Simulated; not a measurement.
Entries from a set of simulations; values are calculated unless marked as measured.

```
! title: Ta wire along [111], 19 atoms a period: bands along the axis
! method: DFT PBE, plane waves, PAW; relaxation of a wire's period; PAW set soft_1 (and 1 further level or step)
! program: unnamed code
! settings of one run: cutoff 420 eV, 1×1×28 k-mesh, Fermi-Dirac occupations, smearing width 0.05 eV, PAW set soft 1
! cost: 2 runs, 10 min in all on 4 threads of Arm Neoverse V1, shared host (the runs of this entry)
! notes: Values taken over the cell’s volume include its vacuum. Spin-orbit coupling is left out. Spin-orbit coupling is left out, which matters for the bands of heavy atoms.
! cell length, PBE: 2.793 Å
! ballistic conductance by band crossings, a lower bound, PBE: 17 G₀
CELL_PARAMETERS angstrom
16.19000 0.00000 0.00000
0.00000 17.64300 0.00000
0.00000 0.00000 2.79281
ATOMIC_POSITIONS crystal
Ta 0.21268 0.50000 0.00000
Ta 0.35652 0.72799 0.99961
Ta 0.50001 0.50000 0.00000
Ta 0.64350 0.72799 0.99961
Ta 0.21928 0.64859 0.32006
Ta 0.35631 0.42398 0.33386
Ta 0.50001 0.20277 0.31899
Ta 0.50001 0.65209 0.33389
Ta 0.64371 0.42398 0.33386
Ta 0.78075 0.64859 0.32006
Ta 0.21928 0.35141 0.67994
Ta 0.35631 0.57602 0.66614
Ta 0.50001 0.34791 0.66611
Ta 0.50001 0.79723 0.68101
Ta 0.64371 0.57602 0.66614
Ta 0.78075 0.35141 0.67994
Ta 0.35652 0.27201 0.00039
Ta 0.64350 0.27201 0.00039
Ta 0.78735 0.50000 0.00000
```

[Logs are printed without paths, hosts, clocks, repeated set-up lines and the standing remarks that a program may print on its own settings, such as how far it seeks lower states.]

[Hosts, paths, dates, database ids (printed as entryN), source tags and the programs' standing remarks are cut or masked in the printed files.]
